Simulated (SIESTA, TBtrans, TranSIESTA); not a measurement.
# Transport through 5 layers of Rh in Ni(100), on the host's in-plane sites, part 4 of 4

Aim: the magnetoresistance of 5 layers of Rh in Ni(100), on the host's in-plane sites. The current runs along the third cell vector; the first and last atoms are layers of the leads.

SIESTA 5.4.2, TranSIESTA 5.4.2 and TBtrans 5.4.2; PBE, numerical atomic orbitals (SZP), PseudoDojo norm-conserving files converted to PSML; Green functions with half-infinite leads (the session's first sound run).

So far, conductance (G₀): step 4 (T(E) at 0 V, case parallel) 0.946.

## (6) Self-consistent junction, 0 V, case antiparallel

This step: PBE, numerical atomic orbitals (SZP), PseudoDojo norm-conserving files converted to PSML; open system by non-equilibrium Green functions (TranSIESTA 5.4.2).

System of this step: 5 layers of Rh in Ni(100), on the host's in-plane sites, antiparallel. The cell holds 18 atoms: 13 Ni and 5 Rh. Its edges and angles: a = 2.489 Å, b = 2.489 Å, c = 34.216 Å, α = 90.0°, β = 90.0°, γ = 90.0°. Regions: left electrode layer, 4 atoms (4 Ni); scattering region, 10 atoms (5 Ni and 5 Rh); right electrode layer, 4 atoms (4 Ni). The structure's axis is c.

Changed here: antiparallel.

Contents of DEV.fdf:

```
SystemLabel DEV
NumberOfAtoms 18
NumberOfSpecies 2
%block ChemicalSpeciesLabel
  1 28 Ni
  2 45 Rh
%endblock ChemicalSpeciesLabel
LatticeConstant 1.0 Ang
%block LatticeVectors
  2.489016 0.000000 0.000000
  0.000000 2.489016 0.000000
  0.000000 0.000000 34.215769
%endblock LatticeVectors
AtomicCoordinatesFormat Ang
%block AtomicCoordinatesAndAtomicSpecies
  0.000000 0.000000 0.880000 1
  1.244508 1.244508 2.640000 1
  0.000000 0.000000 4.400000 1
  1.244508 1.244508 6.160000 1
  0.000000 0.000000 7.920000 1
  1.244508 1.244508 9.680000 1
  0.000000 0.000000 11.693577 2
  1.244508 1.244508 13.960731 2
  0.000000 0.000000 16.227885 2
  1.244508 1.244508 18.495039 2
  0.000000 0.000000 20.762192 2
  1.244508 1.244508 22.775769 1
  0.000000 0.000000 24.535769 1
  1.244508 1.244508 26.295769 1
  0.000000 0.000000 28.055769 1
  1.244508 1.244508 29.815769 1
  0.000000 0.000000 31.575769 1
  1.244508 1.244508 33.335769 1
%endblock AtomicCoordinatesAndAtomicSpecies
%block DM.InitSpin
  1 0.70
  2 0.70
  3 0.70
  4 0.70
  5 0.70
  6 0.70
  12 -0.70
  13 -0.70
  14 -0.70
  15 -0.70
  16 -0.70
  17 -0.70
  18 -0.70
%endblock DM.InitSpin
XC.Functional GGA
XC.Authors PBE
PAO.BasisSize SZP
PAO.EnergyShift 0.01 Ry
PAO.SplitNorm 0.15
Mesh.Cutoff 300 Ry
ElectronicTemperature 300 K
Spin polarized
MaxSCFIterations 200
SCF.MustConverge true
SCF.DM.Tolerance 0.002
SCF.H.Tolerance 0.03 eV
TS.SCF.DM.Tolerance 0.0001
TS.SCF.H.Tolerance 2.205e-04 Ry
SCF.Mixer.Method Pulay
SCF.Mixer.Weight 0.05
SCF.Mixer.History 10
WriteMullikenPop 1
%block kgrid.MonkhorstPack
  10 0 0 0.0
  0 10 0 0.0
  0 0 2 0.0
%endblock kgrid.MonkhorstPack
%block TS.Elecs
  Left
  Right
%endblock TS.Elecs
%block TS.Elec.Left
  HS ELEC.TSHS
  DM-init bulk
  chemical-potential Left
  semi-inf-direction -A3
  electrode-position 1
  bulk true
  Eta 0.0001 eV
  Out-of-core true
  tbt.Out-of-core false
%endblock TS.Elec.Left
%block TS.Elec.Right
  HS ELECR.TSHS
  DM-init bulk
  chemical-potential Right
  semi-inf-direction +A3
  electrode-position end -1
  bulk true
  Eta 0.0001 eV
  Out-of-core true
  tbt.Out-of-core false
%endblock TS.Elec.Right
%block TS.ChemPots
  Left
  Right
%endblock TS.ChemPots
%block TS.ChemPot.Left
  mu V/2
  contour.eq
    begin
      C-Left
      T-Left
    end
%endblock TS.ChemPot.Left
%block TS.Contour.C-Left
  part circle
  from -130.0 eV + V/2 to -10 kT + V/2
  points 40
  method g-legendre
%endblock TS.Contour.C-Left
%block TS.Contour.T-Left
  part tail
  from prev to inf
  points 10
  method g-fermi
%endblock TS.Contour.T-Left
%block TS.ChemPot.Right
  mu -V/2
  contour.eq
    begin
      C-Right
      T-Right
    end
%endblock TS.ChemPot.Right
%block TS.Contour.C-Right
  part circle
  from -130.0 eV - V/2 to -10 kT - V/2
  points 40
  method g-legendre
%endblock TS.Contour.C-Right
%block TS.Contour.T-Right
  part tail
  from prev to inf
  points 10
  method g-fermi
%endblock TS.Contour.T-Right
TS.Elecs.Neglect.Principal true
TS.Contours.Eq.Pole 2.5 eV
%block TS.Contours.nEq
  neq
%endblock TS.Contours.nEq
%block TS.Contour.nEq.neq
  part line
  from -|V|/2 - 5 kT to |V|/2 + 5 kT
  delta 0.02 eV
  method mid-rule
%endblock TS.Contour.nEq.neq
Diag.ParallelOverK true
SaveElectrostaticPotential true
DM.UseSaveDM true
SolutionMethod transiesta
TS.Voltage 0 eV
TS.SCF.dQ.Converge false
TS.Contours.nEq.Eta 0.005 eV
```

Run with:

```console
> OMP_NUM_THREADS=1 mpirun -n 4 siesta DEV.fdf > antiparallel.scf0.out
```

Log:

```text
[...]
initatomlists: Number of atoms, orbitals, and projectors:     18   234   324
siesta: k-grid: Number of k-points = 116
ts: Voltage                                         =    0.0000 Volts
Attempting to read DM, EDM from TSDE file... Failed...
Attempting to read DM from file... Failed...
InitMesh: MESH = 30 x 30 x 360 = 324000
[...]
iscf     Eharris(eV)        E_KS(eV)     FreeEng(eV)     dDmax    Ef(eV) dHmax(eV)
[...]
ts-scf:   21   -86796.256123   -86796.258716   -86796.258716  0.000266 -3.363688  0.006348
[...]
ts-scf:   23   -86796.257090   -86796.257751   -86796.257751  0.000384 -3.363688  0.004059
ts-q:   174.752    71.762     0.243    71.762     0.235 -0.805E-02 -0.707E+00
ts-scf:   24   -86796.259009   -86796.258385   -86796.258385  0.000058 -3.363688  0.002594
[...]
SCF Convergence by DM+H criterion
max |DM_out - DM_in|         :     0.0000583606
max |H_out - H_in|      (eV) :     0.0025937744
     Q(TS) - Q(dev)          :    -0.0080548406
SCF cycle converged after 24 iterations
Total charge                  [Q]  :    159.14230    159.84965    318.99195
Excess charge                [dQ]  : -8.05484E-03
siesta:         Total =  -75281.526148
siesta:         Fermi =      -3.363688
Job completed
```

Wall time 4.6 min (4 MPI ranks of Arm Neoverse V2, shared host); peak memory 0.93 GiB.

This step gave:

* orbitals: 234
* excess charge of the open region: -0.00805 e

Mulliken moment by atom:

| atom | Mulliken moment (μB) |
| --- | --- |
| Ni1 | 0.716 |
| Ni2 | 0.716 |
| Ni3 | 0.716 |
| Ni4 | 0.716 |
| Ni5 | 0.746 |
| Ni6 | 0.739 |
| Rh7 | 0.297 |
| Rh8 | 0.031 |
| Rh9 | 0.000 |
| Rh10 | -0.031 |
| Rh11 | -0.297 |
| Ni12 | -0.738 |
| Ni13 | -0.741 |
| Ni14 | -0.713 |
| Ni15 | -0.715 |
| Ni16 | -0.715 |
| Ni17 | -0.716 |
| Ni18 | -0.716 |

The open region is not held to a fixed charge; it ends 0.0080 electron under neutrality, which is small.

## (7) Transmission at zero bias, case antiparallel

This step: PBE, numerical atomic orbitals (SZP), PseudoDojo norm-conserving files converted to PSML; open system by non-equilibrium Green functions (TBtrans 5.4.2).

Contents of TBT.fdf:

```
TS.Voltage 0 eV
%block TBT.k
  20 0 0 0.0
  0 20 0 0.0
  0 0 1 0.0
%endblock TBT.k
%block TBT.Contour.line
  from -1.02 eV to 1.02 eV
  delta 0.04 eV
  method mid-rule
%endblock TBT.Contour.line
TBT.T.Bulk true
TBT.DOS.Gf true
TBT.T.Eig 0
TBT.Elecs.Eta 0.0001 eV
%include DEV.fdf
```

Run with:

```console
> OMP_NUM_THREADS=1 mpirun -n 4 tbtrans TBT.fdf > antiparallel.tbt0.out
```

Log:

```text
[set-up: chosen lines alone; mixer, timer, moment and ruler lines and repeats of a warning are left out throughout]
                           *  WELCOME TO TBtrans  *
reinit: Reading from file TBT.fdf
reinit: System Label: DEV
tbt: Number of transport k-points = 202
tbt: Electronic temperature (reference)             =  300.0000 K
tbt: No applied bias
tbt:           >> Electrodes <<
tbt: >> Left
tbt:   Chemical shift                               =    0.000000 eV
tbt:   Electronic temperature                       =  300.000000 K
[...]
Left principal cell is perfect!
 Right principal cell is perfect!
Region (10): [A]-device
  [ 5 -- 14 ]
  [ 1 -- 4 ]
  [ 5 -- 8 ]
  [ 15 -- 18 ]
  [ 11 -- 14 ]
Region (3): [TRI] device region
tbt: [memory] sum of electrode and sparse: 4.286 MB
tbt: Estimated file size of DEV.TBT_UP.nc: 9.325 MB
[...]
Currents (ensure entire Fermi function window):
Left -> Right, V [V] / I [A]:  0.00000     V /  0.00000     A
Left -> Right, V [V] / P [W]:  0.00000     V /  0.00000     W
[...]
tbt: Estimated file size of DEV.TBT_DN.nc: 9.325 MB
[...]
Currents (ensure entire Fermi function window):
Left -> Right, V [V] / I [A]:  0.00000     V /  0.00000     A
Left -> Right, V [V] / P [W]:  0.00000     V /  0.00000     W
```

Wall time 84 s (4 MPI ranks); peak memory 0.26 GiB.

Numbers from this step:

| Item | Value |
| --- | --- |
| transmission of spin up | 0.6048 |
| transmission of spin down | 0.6051 |
| conductance | 0.5924 G₀ |
| conductance per area | 7.41e14 S/m² |

Each spin. Table of transmission by energy, zero at the Fermi level:

| energy (eV) | up | down |
| --- | --- | --- |
| -1.000 | 0.603 | 0.604 |
| -0.920 | 0.700 | 0.700 |
| -0.880 | 0.741 | 0.742 |
| -0.800 | 0.752 | 0.750 |
| -0.720 | 0.884 | 0.883 |
| -0.640 | 0.674 | 0.671 |
| -0.600 | 0.589 | 0.586 |
| -0.520 | 0.355 | 0.354 |
| -0.440 | 0.345 | 0.344 |
| -0.360 | 0.454 | 0.454 |
| -0.320 | 0.464 | 0.464 |
| -0.240 | 0.526 | 0.526 |
| -0.160 | 0.573 | 0.574 |
| -0.120 | 0.577 | 0.577 |
| -0.040 | 0.580 | 0.578 |
| 0.000 | 0.605 | 0.605 |
| 0.040 | 0.597 | 0.597 |
| 0.120 | 0.558 | 0.560 |
| 0.160 | 0.537 | 0.539 |
| 0.240 | 0.519 | 0.520 |
| 0.320 | 0.500 | 0.500 |
| 0.360 | 0.502 | 0.502 |
| 0.440 | 0.489 | 0.490 |
| 0.520 | 0.524 | 0.524 |
| 0.600 | 0.527 | 0.528 |
| 0.640 | 0.545 | 0.545 |
| 0.720 | 0.552 | 0.552 |
| 0.800 | 0.555 | 0.555 |
| 0.880 | 0.571 | 0.571 |
| 0.920 | 0.584 | 0.583 |
| 1.000 | 0.577 | 0.577 |

The conductance is 0.592 G0, 0.63 times that of the case parallel. Per area that is a resistance of 0.00135 Ω µm².

## (8) Magnetoresistance

This step: magnetoresistance from the two alignments (SIESTA post-processed).

The two alignments give the magnetoresistance, (G parallel − G antiparallel) / G antiparallel.

This step gave:

```yaml
conductance_parallel: 0.9455 G₀
conductance_antiparallel: 0.5924 G₀
magnetoresistance: 59.60 %
```

## (9) Results

- conductance, parallel: 0.946 G₀
- conductance, antiparallel: 0.592 G₀
- magnetoresistance: 59.6 %

Turning one lead's moments takes the conductance from 0.946 to 0.592 G0, a magnetoresistance of (0.9455 − 0.5924) / 0.5924 = 59.6 %. In the case parallel the junction passes 63 % of what the lead's channels allow. Its spin polarisation (up − down)/(up + down) at the Fermi level is -44 %, and it runs from -45 to -39 % within 0.08 eV. The geometry stands as built, unrelaxed. The transverse mesh and the energy step were not refined, so the conductance is not shown to be converged. TranSIESTA warns that the electrodes have fewer than the 20 k-points along the current that it recommends. The film keeps the host's in-plane lattice and layer stacking, a strained phase that need not be stable. Moments are collinear throughout. Of the session's 8 records, 1 is not shown: repeated electrode runs and relaxations, cycles of the same form as earlier ones, some side tests of settings, or summaries that rest on unsound runs.

[Logs are printed without paths, hosts, clocks, repeated set-up lines and the standing remarks that a program may print on its own settings, such as how far it seeks lower states.]

[Hosts, paths, dates, database ids (printed as entryN), source tags and the programs' standing remarks are cut or masked in the printed files.]

[The hand estimate by Mott's formula is printed only where it lies within 25 % of the full integral.]
